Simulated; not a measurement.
# 1T-SbSeI bilayer (AA) in a perpendicular field

Wanted: the out-of-plane response of the 1T-SbSeI bilayer (AA). A positive field points along +c.

Method: plane-wave DFT, PBE-D3(BJ), built-in PAW, in the first sound run; inputs show where later runs differ.

This is a report of a sequence of runs, with most program output left out.

## (1) The structure

The cell holds 6 atoms: 2 I, 2 Sb and 2 Se. Its edges and angles: a = 4.201 Å, b = 4.201 Å, c = 49.399 Å, α = 90.0°, β = 90.0°, γ = 120.0°. Regions: layer 1: 1T-SbSeI, 3 atoms (1 I, 1 Sb and 1 Se); layer 2: 1T-SbSeI, 3 atoms (1 I, 1 Sb and 1 Se). Vacuum lies along c.

## (2) Relaxing the slab

The starting cell is a guess, so the in-plane lattice and the atoms are relaxed first, with the slab cut off from its images along the normal.

The input, input.yaml:

```yaml
crystal:
  lattice:
    - [4.20075, 0.0, 0.0]
    - [-2.100375, 3.6379562149, 0.0]
    - [0.0, 0.0, 49.3990307072]
  atoms:
    - { symbol: I, position: [0.6666666667, 0.3333333333, 0.4068905748] }
    - { symbol: Sb, position: [0.0, 0.0, 0.4418054077] }
    - { symbol: Se, position: [0.3333333333, 0.6666666667, 0.4676107005] }
    - { symbol: I, position: [0.6666666667, 0.3333333333, 0.5323892995] }
    - { symbol: Sb, position: [0.0, 0.0, 0.5673041324] }
    - { symbol: Se, position: [0.3333333333, 0.6666666667, 0.5931094252] }
  periodic: [true, true, false]
kpoints:
  mp_grid: { grid: [12, 12, 1] }
hamiltonian:
  xc: pbe
  dispersion: d3bj
scf:
  occupations: { method: fermi_dirac, width: 0.05 }
  convergence: { dr2_threshold: 1.0e-09 }
relax:
  f_tol: 0.004
  max_steps: 90
  cell: {}
output:
  write_potential: true
  write_density: true
  volumetric_format: npy
```

Started as:

```console
$ dft run input.yaml --threads 4 --pin off --max-ram 6144MiB --backend cpu --events-out ev --progress --plain --runs-dir out
```

Wall time 91 s (4 threads of Intel Xeon 6975P-C (Granite Rapids), shared host); peak memory 1.7 GiB.

The steps of the relaxation:

```
step  energy less that of the first step (eV)  largest force component (eV/Å)  volume (Å³)
   1                                   0.0000                          1.9552       754.92
   2                                  -0.7208                          0.4915       760.83
   3                                  -0.8384                          0.1516       737.79
   4                                  -0.8598                          0.0830       721.90
   5                                  -0.8613                          0.0188       719.42
   6                                  -0.8614                          0.0012       719.17
  7*                                  -0.8601                          0.0013       719.17
```

Relaxation steps marked * repeat the geometry before them on a plane-wave basis chosen anew for their cell, so energy and pressure can jump there.

Forces are held to the 6 operations that the run works with; a distortion that breaks them can't arise in this run.

| cell as run | before | after | change |
| --- | --- | --- | --- |
| a (Å) | 4.201 | 4.100 | -2.4 % |
| b (Å) | 4.201 | 4.100 | -2.4 % |

The atoms that moved most (Å, along periodic axes as changes of fractional coordinates times the final cell, across vacuum about the mean position):

```
atom     dx     dy      dz  length
  I1  0.000  0.000  -0.537   0.537
 Se6  0.000  0.000   0.478   0.478
 Sb5  0.000  0.000   0.263   0.263
 Sb2  0.000  0.000  -0.147   0.147
  I4  0.000  0.000  -0.128   0.128
 Se3  0.000  0.000   0.071   0.071
```

Final coordinates:

```cif
data_structure
_symmetry_space_group_name_H-M 'P 1'
_symmetry_Int_Tables_number 1
_cell_length_a 4.1001
_cell_length_b 4.1001
_cell_length_c 49.3990
_cell_angle_alpha 90.000
_cell_angle_beta 90.000
_cell_angle_gamma 120.000
_cell_volume 719.17
loop_
_atom_site_label
_atom_site_type_symbol
_atom_site_fract_x
_atom_site_fract_y
_atom_site_fract_z
_atom_site_occupancy
I1 I 0.66667 0.33333 0.39602 1
Sb2 Sb 0.00000 0.00000 0.43883 1
Se3 Se 0.33333 0.66667 0.46904 1
I4 I 0.66667 0.33333 0.52981 1
Sb5 Sb 0.00000 0.00000 0.57263 1
Se6 Se 0.33333 0.66667 0.60278 1
```

The lattice constant a goes from 4.201 to 4.100 Å.

## (3) Single point, field 0

A sawtooth potential applies the field, turning back in the middle of the vacuum. With the dipole correction the typed value is the field outside the slab. The induced dipole is small, so the SCF threshold is tight.

The cell differs from the one that the last finished run ended in (c 49.399 → 28.214 Å).

The input, input.yaml:

```yaml
crystal:
  lattice:
    - [4.1000626006, 0.0, 0.0]
    - [-2.0500313003, 3.5507583693, 0.0]
    - [0.0, 0.0, 28.2137879383]
  atoms:
    - { symbol: I, position: [0.6666666667, 0.3333333333, 0.3189929697] }
    - { symbol: Sb, position: [0.0, 0.0, 0.3939399921] }
    - { symbol: Se, position: [0.3333333333, 0.6666666667, 0.4468427802] }
    - { symbol: I, position: [0.6666666667, 0.3333333333, 0.5532334949] }
    - { symbol: Sb, position: [0.0, 0.0, 0.6282235122] }
    - { symbol: Se, position: [0.3333333333, 0.6666666667, 0.6810070303] }
kpoints:
  mp_grid: { grid: [12, 12, 1] }
  band_path:
    path: [[0, 0, 0], [0.5, 0, 0], [0.33333333, 0.33333333, 0], [0, 0, 0]]
    npoints: 16
hamiltonian:
  xc: pbe
  dispersion: d3bj
scf:
  occupations: { method: fermi_dirac, width: 0.02585 }
  convergence: { dr2_threshold: 1.0e-10 }
efield:
  axis: 3
  dipole_correction: true
  ramp_position: 0.97
  ramp_width: 0.06
  amplitude: 0
output:
  dos: { projected: true, e_range: [-6, 5] }
  bader: true
  write_potential: true
  write_density: true
  volumetric_format: npy
  elf: true
```

Elapsed: 20 s, on 4 threads; peak memory 1.3 GiB.

This step gave:

| Quantity | Value |
| --- | --- |
| gap on the k-mesh | 1.219 eV |
| dipole along the normal | 0.001217 e·Å |
| gap along the path | 1.219 eV |
| smallest direct gap along the path | 1.423 eV |
| ionisation energy, upper face | 5.459 eV |
| electron affinity, upper face | 4.240 eV |
| gap, the smaller of path and mesh | 1.219 eV |

Running mean over a fixed 2.8 Å (it still follows the layers) of the planar mean; the ramp of the sawtooth is left out. The electron's electrostatic potential energy less the Fermi level by z:

z (Å), electron's electrostatic potential energy less the Fermi level (eV) and a bar from the least value:
```
        4       4.84 ##############################
        5       4.83 ##############################
        6       4.78 ##############################
        7       3.85 ###########################
        8       1.58 ###################
        9      -0.64 ############
       10      -2.88 ####
       11      -4.02 #
       12      -3.90 #
       13      -0.74 ############
       14       0.79 #################
       15       0.32 ###############
       16      -1.76 ########
       17      -3.54 ##
       18      -4.22 
       19      -2.82 #####
       20       0.84 #################
       21       3.64 ##########################
       22       4.75 ##############################
       23       4.82 ##############################
       24       4.82 ##############################
       25       4.82 ##############################
```

The density of states has structure finer than the step of the table below, so its rows give means over 0.25 eV, whole bins alone (the curve runs from -6 to 2.57 eV). Peaks (eV: height): -2.800: 9.85, -2.330: 15.3, -2.140: 11.6, 1.500: 9.58, 2.080: 18.2, 2.190: 16.9, 2.380: 9.69.

The density of states by energy, zero at the Fermi level of the run, which the smearing sets inside the gap; means over each step:

```csv
energy (eV),density of states (states/eV a cell)
-5.75,0
-5.50,0.465
-5.25,3.28
-5.00,4.59
-4.75,3.47
-4.50,4.68
-4.25,4.80
-4.00,4.91
-3.75,6.59
-3.50,5.52
-3.25,3.57
-3.00,4.07
-2.75,7.72
-2.50,4.78
-2.25,8.07
-2.00,7.70
-1.75,5.01
-1.50,4.40
-1.25,4.81
-1.00,4.10
-0.75,2.57
-0.50,0.0268
-0.25,0
0.00,0
0.25,0
0.50,0.0160
0.75,0.770
1.00,2.52
1.25,3.54
1.50,6.50
1.75,5.67
2.00,8.23
2.25,8.93
```

Projected DOS per atom over height of the atomic layer and energy from the Fermi level. Layers: I Sb Se I Sb Se from below.

Ten even steps from '0' (0.00 states/eV) to '9' (2.22 states/eV), each cell a mean:
```
295294
294194
183183
141141
010010
000000
000000
000000
113102
424314
603513
904903
815805
815727
313213
334334
444444
333432
233332
243232
000110
000000
```
Columns: height of the atomic layer (Å) from 9 to 19.2 (not evenly spaced); rows upwards: energy from the Fermi level (eV) from -5.96 to 2.5.

Electronic bands along the path, in eV, zero at the Fermi level of the run, which the smearing sets inside the gap:

```csv
point,band 45,band 46,band 47,band 48,band 49,band 50,band 51,band 52
Γ,-1.49,-1.46,-1.46,-0.91,0.58,0.80,1.28,1.28
halfway,-1.79,-1.60,-1.28,-0.91,0.96,1.41,1.92,2.12
M,-2.06,-2.06,-1.83,-1.48,1.03,1.48,2.07,2.18
halfway,-2.35,-2.20,-1.37,-1.27,1.75,1.81,2.05,2.30
K,-2.24,-2.19,-1.59,-1.11,1.83,1.90,2.53,2.54
halfway,-2.15,-1.80,-0.93,-0.82,1.38,1.50,1.95,2.06
Γ,-1.49,-1.46,-1.46,-0.91,0.58,0.80,1.28,1.28
```

ELF in the ca plane at fractional y = 0.000, with atoms of Sb within 0.2 Å of it. It is the smooth field of the valence electrons, not physical close to the nuclei.

Values, 6 rows by 16 columns, each cell a mean:
```
0.00 0.00 0.00 0.00 0.00 0.02 0.07 0.15 0.33 0.15 0.28 0.05 0.02 0.08 0.26 0.23
0.00 0.00 0.00 0.00 0.01 0.15 0.49 0.46 0.33 0.36 0.41 0.25 0.12 0.52 0.37 0.35
0.00 0.00 0.00 0.00 0.03 0.35 0.74 0.71 0.26 0.23 0.62 0.48 0.24 0.74 0.61 0.15
0.00 0.00 0.00 0.00 0.03 0.31 0.71 0.68 0.26 0.27 0.58 0.44 0.22 0.72 0.57 0.19
0.00 0.00 0.00 0.00 0.01 0.09 0.34 0.33 0.36 0.34 0.35 0.17 0.08 0.37 0.30 0.37
0.00 0.00 0.00 0.00 0.00 0.01 0.03 0.13 0.30 0.08 0.27 0.04 0.01 0.04 0.26 0.17
```
Columns run along c (16.0 Å, from fractional 0.07 to 0.64 of the cell), rows up along a (4.1 Å). Atoms in or near the plane, at fractional coordinates: Sb at (0.39, 0.00), Sb at (0.63, 0.00).

Valence density in the ca plane at fractional y = 0.000, with atoms of Sb within 0.2 Å of it. It is the smooth field of the valence electrons, not physical close to the nuclei.

Values in units of 1e0 e/Å³, 6 rows by 16 columns, each cell a mean:
```
0.0 0.0 0.0 0.0 0.0 0.0 0.0 0.1 1.4 5.8 0.3 0.0 0.0 0.0 0.2 4.2
0.0 0.0 0.0 0.0 0.0 0.0 0.1 0.2 0.2 0.4 0.2 0.1 0.0 0.1 0.2 0.3
0.0 0.0 0.0 0.0 0.0 0.0 0.2 0.3 0.1 0.1 0.2 0.1 0.1 0.3 0.2 0.1
0.0 0.0 0.0 0.0 0.0 0.0 0.2 0.3 0.1 0.1 0.2 0.1 0.1 0.3 0.2 0.1
0.0 0.0 0.0 0.0 0.0 0.0 0.1 0.1 0.4 0.8 0.2 0.1 0.0 0.1 0.1 0.7
0.0 0.0 0.0 0.0 0.0 0.0 0.0 0.1 2.1 9.4 0.3 0.0 0.0 0.0 0.2 6.7
```
Columns run along c (16.0 Å, from fractional 0.07 to 0.64 of the cell), rows up along a (4.1 Å). Atoms in or near the plane, at fractional coordinates: Sb at (0.39, 0.00), Sb at (0.63, 0.00).

Electrostatic potential energy in the ca plane at fractional y = 0.000, with atoms of Sb within 0.2 Å of it. With pseudopotentials it is smooth inside the atoms' cores, unlike the true potential.

Values in eV, 6 rows by 16 columns, each cell a mean:
```
  6   6   6   6   6   6   6   3 -16 -26  -6   5   6   5   0 -23
  6   6   6   6   6   6   4   3  -2  -8   1   4   5   3   2  -6
  6   6   6   6   6   5   1  -1   3   3   1   3   4  -1   1   3
  6   6   6   6   6   6   2   0   3   2   1   3   5   0   2   2
  6   6   6   6   6   6   5   3  -6 -15   0   5   5   4   2 -12
  6   6   6   6   6   6   6   3 -18 -26  -7   5   6   5  -1 -25
```
Columns run along c (16.0 Å, from fractional 0.07 to 0.64 of the cell; values clipped at the 3rd and 97th percentile), rows up along a (4.1 Å). Atoms in or near the plane, at fractional coordinates: Sb at (0.39, 0.00), Sb at (0.63, 0.00).

The gap is 1.22 eV, with the valence edge 5.46 eV and the conduction edge 4.24 eV under the upper vacuum level. Spin-orbit coupling, left out in this run, matters for the bands of elements this heavy.

## (4) Atoms held, field 0.03 V/Å

input.yaml, as its differences from that of step 3:

```diff
@@ -28,6 +28,4 @@
   ramp_width: 0.06
-  amplitude: 0
+  amplitude: 0.03
 output:
-  dos: { projected: true, e_range: [-6, 5] }
-  bader: true
   write_potential: true
@@ -35,2 +33 @@
   volumetric_format: npy
-  elf: true
```

Run time: 15 s. Hardware: 4 threads; peak memory 1.2 GiB; 58 s of CPU time.

The dipole is 0.0293 e·Å, 0.0281 e·Å from its value without field, and the gap 1.217 eV.

## (5) Atoms held, field -0.03 V/Å

input.yaml, as its differences from that of step 4:

```diff
@@ -28,3 +28,3 @@
   ramp_width: 0.06
-  amplitude: 0.03
+  amplitude: -0.03
 output:
```

Run time: 14 s. Hardware: 4 threads; peak memory 1.2 GiB.

The dipole is -0.0268 e·Å, -0.0281 e·Å from its value without field, and the gap 1.220 eV.

## (6) Atoms held, field 0.15 V/Å

input.yaml, as its differences from that of step 5:

```diff
@@ -28,3 +28,3 @@
   ramp_width: 0.06
-  amplitude: -0.03
+  amplitude: 0.15
 output:
```

Elapsed: 15 s, on 4 threads; peak memory 1.2 GiB; 57 s of CPU time.

The dipole is 0.142 e·Å, 0.140 e·Å from its value without field, and the gap 1.186 eV.

## (7) Single point, field 0.25 V/Å

input.yaml, as its differences from that of step 6:

```diff
@@ -28,3 +28,3 @@
   ramp_width: 0.06
-  amplitude: 0.15
+  amplitude: 0.25
 output:
```

It took 15 s on 4 threads; peak memory 1.2 GiB.

The dipole is 0.235 e·Å, 0.234 e·Å from its value without field, and the gap 1.135 eV.

## (8) Atoms held, field -0.25 V/Å

input.yaml, as its differences from that of step 7:

```diff
@@ -28,4 +28,6 @@
   ramp_width: 0.06
-  amplitude: 0.25
+  amplitude: -0.25
 output:
+  dos: { projected: true, e_range: [-6, 5] }
+  bader: true
   write_potential: true
@@ -33 +35,2 @@
   volumetric_format: npy
+  elf: true
```

The job ended after 22 s (4 threads; peak memory 1.3 GiB; 87 s of CPU time).

The dipole is -0.233 e·Å, -0.234 e·Å from its value without field, and the gap 1.180 eV.

## (9) Response, atoms held

This step: plane-wave DFT, PBE-D3(BJ), built-in PAW; response to a field along the normal, atoms held.

The dipoles give the slope, and the difference of two potentials shows where the field is screened.

Numbers from this step:

```yaml
equivalent_conductor_thickness_p_eps_0ae: 11.63 Å
distance_between_the_outer_atoms: 10.21 Å
```

Table of dipole of the cell by applied field:

```
applied field (V/Å)  dipole of the cell (e·Å)
             -0.250                    -0.233
             -0.030                   -0.0268
              0.000                   0.00122
              0.030                    0.0293
              0.150                     0.142
              0.250                     0.235
```

Local field over the applied field, running mean. From the potentials at -0.03 and 0.03 V/Å; running mean over 2.5 Å. Table of local field over applied field by z:

z (Å), local field over applied field and a bar:
```
      4.5      0.999 ##############################
      5.0      0.995 ##############################
      5.5      0.986 ##############################
      6.0      0.961 #############################
      6.5      0.899 ###########################
      7.0      0.780 #######################
      7.5      0.617 ##################
      8.0      0.437 #############
      8.5      0.268 ########
      9.0      0.136 ####
      9.5      0.065 #
     10.0      0.039 #
     10.5      0.027 
     11.0      0.022 
     11.5      0.029 
     12.0      0.050 #
     12.5      0.101 ###
     13.0      0.177 #####
     13.5      0.237 #######
     14.0      0.255 #######
     14.5      0.235 #######
     15.0      0.182 #####
     15.5      0.111 ###
     16.0      0.058 #
     16.5      0.035 #
     17.0      0.025 
     17.5      0.018 
     18.0      0.025 
     18.5      0.051 #
     19.0      0.116 ###
     19.5      0.245 #######
     20.0      0.415 ############
     20.5      0.591 ##################
     21.0      0.754 ######################
     21.5      0.879 ##########################
     22.0      0.950 ############################
     22.5      0.981 #############################
     23.0      0.993 ##############################
     23.5      0.998 ##############################
     24.0      0.999 ##############################
```

Electrons, planar mean, per unit field. Induced electron density against z:

| z (Å) | induced electron density (e/Å³ per V/Å) |
| --- | --- |
| 4.5 | 5.7e-6 |
| 5.0 | 1.9e-5 |
| 5.5 | 6.1e-5 |
| 6.0 | 1.8e-4 |
| 6.5 | 5.2e-4 |
| 7.0 | 0.00132 |
| 7.5 | 0.00277 |
| 8.0 | 0.00346 |
| 8.5 | 0.00164 |
| 9.0 | 7.1e-4 |
| 9.5 | 1.9e-4 |
| 10.0 | -2.8e-4 |
| 10.5 | -1.3e-4 |
| 11.0 | 3.7e-4 |
| 11.5 | 4.5e-4 |
| 12.0 | -5.4e-4 |
| 12.5 | -7.4e-4 |
| 13.0 | -0.00131 |
| 13.5 | -0.00166 |
| 14.0 | -1.3e-4 |
| 14.5 | 0.00171 |
| 15.0 | 0.00143 |
| 15.5 | 7.7e-4 |
| 16.0 | 3.2e-5 |
| 16.5 | -1.2e-4 |
| 17.0 | -1.8e-4 |
| 17.5 | 1.9e-4 |
| 18.0 | 6.2e-4 |
| 18.5 | -5.0e-4 |
| 19.0 | -9.1e-4 |
| 19.5 | -0.00150 |
| 20.0 | -0.00301 |
| 20.5 | -0.00290 |
| 21.0 | -0.00153 |
| 21.5 | -6.4e-4 |
| 22.0 | -2.4e-4 |
| 22.5 | -8.6e-5 |
| 23.0 | -2.9e-5 |
| 23.5 | -9.4e-6 |
| 24.0 | -3.0e-6 |

The smaller of the gaps on the path and on the k-mesh, counted as 0 under 0.03 eV. The gap by applied field:

| applied field (V/Å) | gap (eV) |
| --- | --- |
| -0.250 | 1.18 |
| -0.030 | 1.22 |
| 0.000 | 1.22 |
| 0.030 | 1.22 |
| 0.150 | 1.19 |
| 0.250 | 1.14 |

By hand: between -0.03 and 0.03 V/Å the dipole changes by 0.05614 e·Å, a slope of 0.9357 e·Å²/V. A perfect conductor of thickness t has p = ε₀AEt, so t = 180.95 × 0.9357 / 14.558 = 11.63 Å (e/ε₀ = 180.95 V·Å, A in Å²).

The induced dipole is that of a conductor 11.63 Å thick.

## (10) With spin-orbit coupling

This step: plane-wave DFT, PBE, fully relativistic PAW with spin-orbit coupling.

Heavy atoms split their bands by spin-orbit coupling, so this run uses fully relativistic files and two-component states.

input.yaml, as its differences from that of step 8:

```diff
@@ -14,11 +14,12 @@
   mp_grid: { grid: [12, 12, 1] }
-  band_path:
-    path: [[0, 0, 0], [0.5, 0, 0], [0.33333333, 0.33333333, 0], [0, 0, 0]]
-    npoints: 16
+  band_path: { path: [[0, 0, 0], [0.12, 0, 0]], npoints: 24 }
 hamiltonian:
   xc: pbe
-  dispersion: d3bj
+  pseudopotentials: { kind: paw_fr }
+magnetization:
+  noncollinear: true
+  spin_orbit: true
 scf:
   occupations: { method: fermi_dirac, width: 0.02585 }
-  convergence: { dr2_threshold: 1.0e-10 }
+  convergence: { dr2_threshold: 1.0e-09 }
 efield:
@@ -28,6 +29,4 @@
   ramp_width: 0.06
-  amplitude: -0.25
+  amplitude: 0
 output:
-  dos: { projected: true, e_range: [-6, 5] }
-  bader: true
   write_potential: true
@@ -35,2 +34 @@
   volumetric_format: npy
-  elf: true
```

Run time: 94 s. Hardware: 4 threads; peak memory 4.2 GiB.

This step gave:

* gap on the k-mesh: 1.039 eV
* dipole along the normal: -3.93e-4 e·Å
* gap along the path: 0.9640 eV
* smallest direct gap along the path: 1.036 eV
* ionisation energy, upper face: 5.416 eV
* electron affinity, upper face: 4.452 eV
* gap, the smaller of path and mesh: 0.9640 eV

The electronic bands at the labelled points (eV, zero at the Fermi level of the run, which the smearing sets inside the gap):

| point | band 93 | band 94 | band 95 | band 96 | band 97 | band 98 | band 99 | band 100 |
| --- | --- | --- | --- | --- | --- | --- | --- | --- |
| Γ | -1.07 | -1.07 | -0.78 | -0.78 | 0.50 | 0.50 | 0.67 | 0.67 |
| halfway | -1.10 | -1.03 | -0.68 | -0.59 | 0.46 | 0.62 | 0.80 | 0.90 |
| end | -0.78 | -0.74 | -0.57 | -0.53 | 0.62 | 0.78 | 0.89 | 1.13 |

The gap is 0.96 eV, with the valence edge 5.42 eV and the conduction edge 4.45 eV under the upper vacuum level.

## (11) Spin splitting near the zone centre, field 0

This step: plane-wave DFT, PBE, fully relativistic PAW with spin-orbit coupling; spin splitting near the zone centre.

Levels that meet at the zone centre are followed outwards; a split that grows in proportion to k gives the Rashba parameter as ΔE/2k.

This step gave:

```
largest split over 2k that stays linear in k : 1.927 eV Å
```

Groups of levels that meet at the zone centre and whose split, tested at two k, grows in proportion to k or stays under 1 meV; groups that fail this test are left out. Spin splitting, by row:

| level at the first point (eV from the Fermi level) | states | split at k = 0.027 1/A (eV) | split over 2k (eV Å) |
| --- | --- | --- | --- |
| -2.463 | 2 | 0.0329 | 0.6197 |
| -1.718 | 2 | 0.0468 | 0.8816 |
| -0.7842 | 2 | 0.0365 | 0.6876 |
| 0.5031 | 2 | 0.1023 | 1.927 |
| 1.251 | 2 | 0.0691 | 1.302 |
| 1.41 | 2 | 0.0317 | 0.5971 |
| 1.61 | 2 | 1.00e-4 | 0 |

[end of part 1 of 2]

[Logs are printed without paths, hosts, clocks, repeated set-up lines and the standing remarks that a program may print on its own settings, such as how far it seeks lower states.]

[Hosts, paths, dates, database ids (printed as entryN), source tags and the programs' standing remarks are cut or masked in the printed files.]

[Maps of the electrostatic potential energy from the program leave out the sawtooth potential of an applied field or a dipole correction, so their vacuum need not be flat; planar profiles and work functions include it.]

[The density of states shown here was stored with 400 of the rows of the run's finer table, so its peaks can read low, often by over a quarter, or be missed, and its means over a window can be off by a tenth or more.]
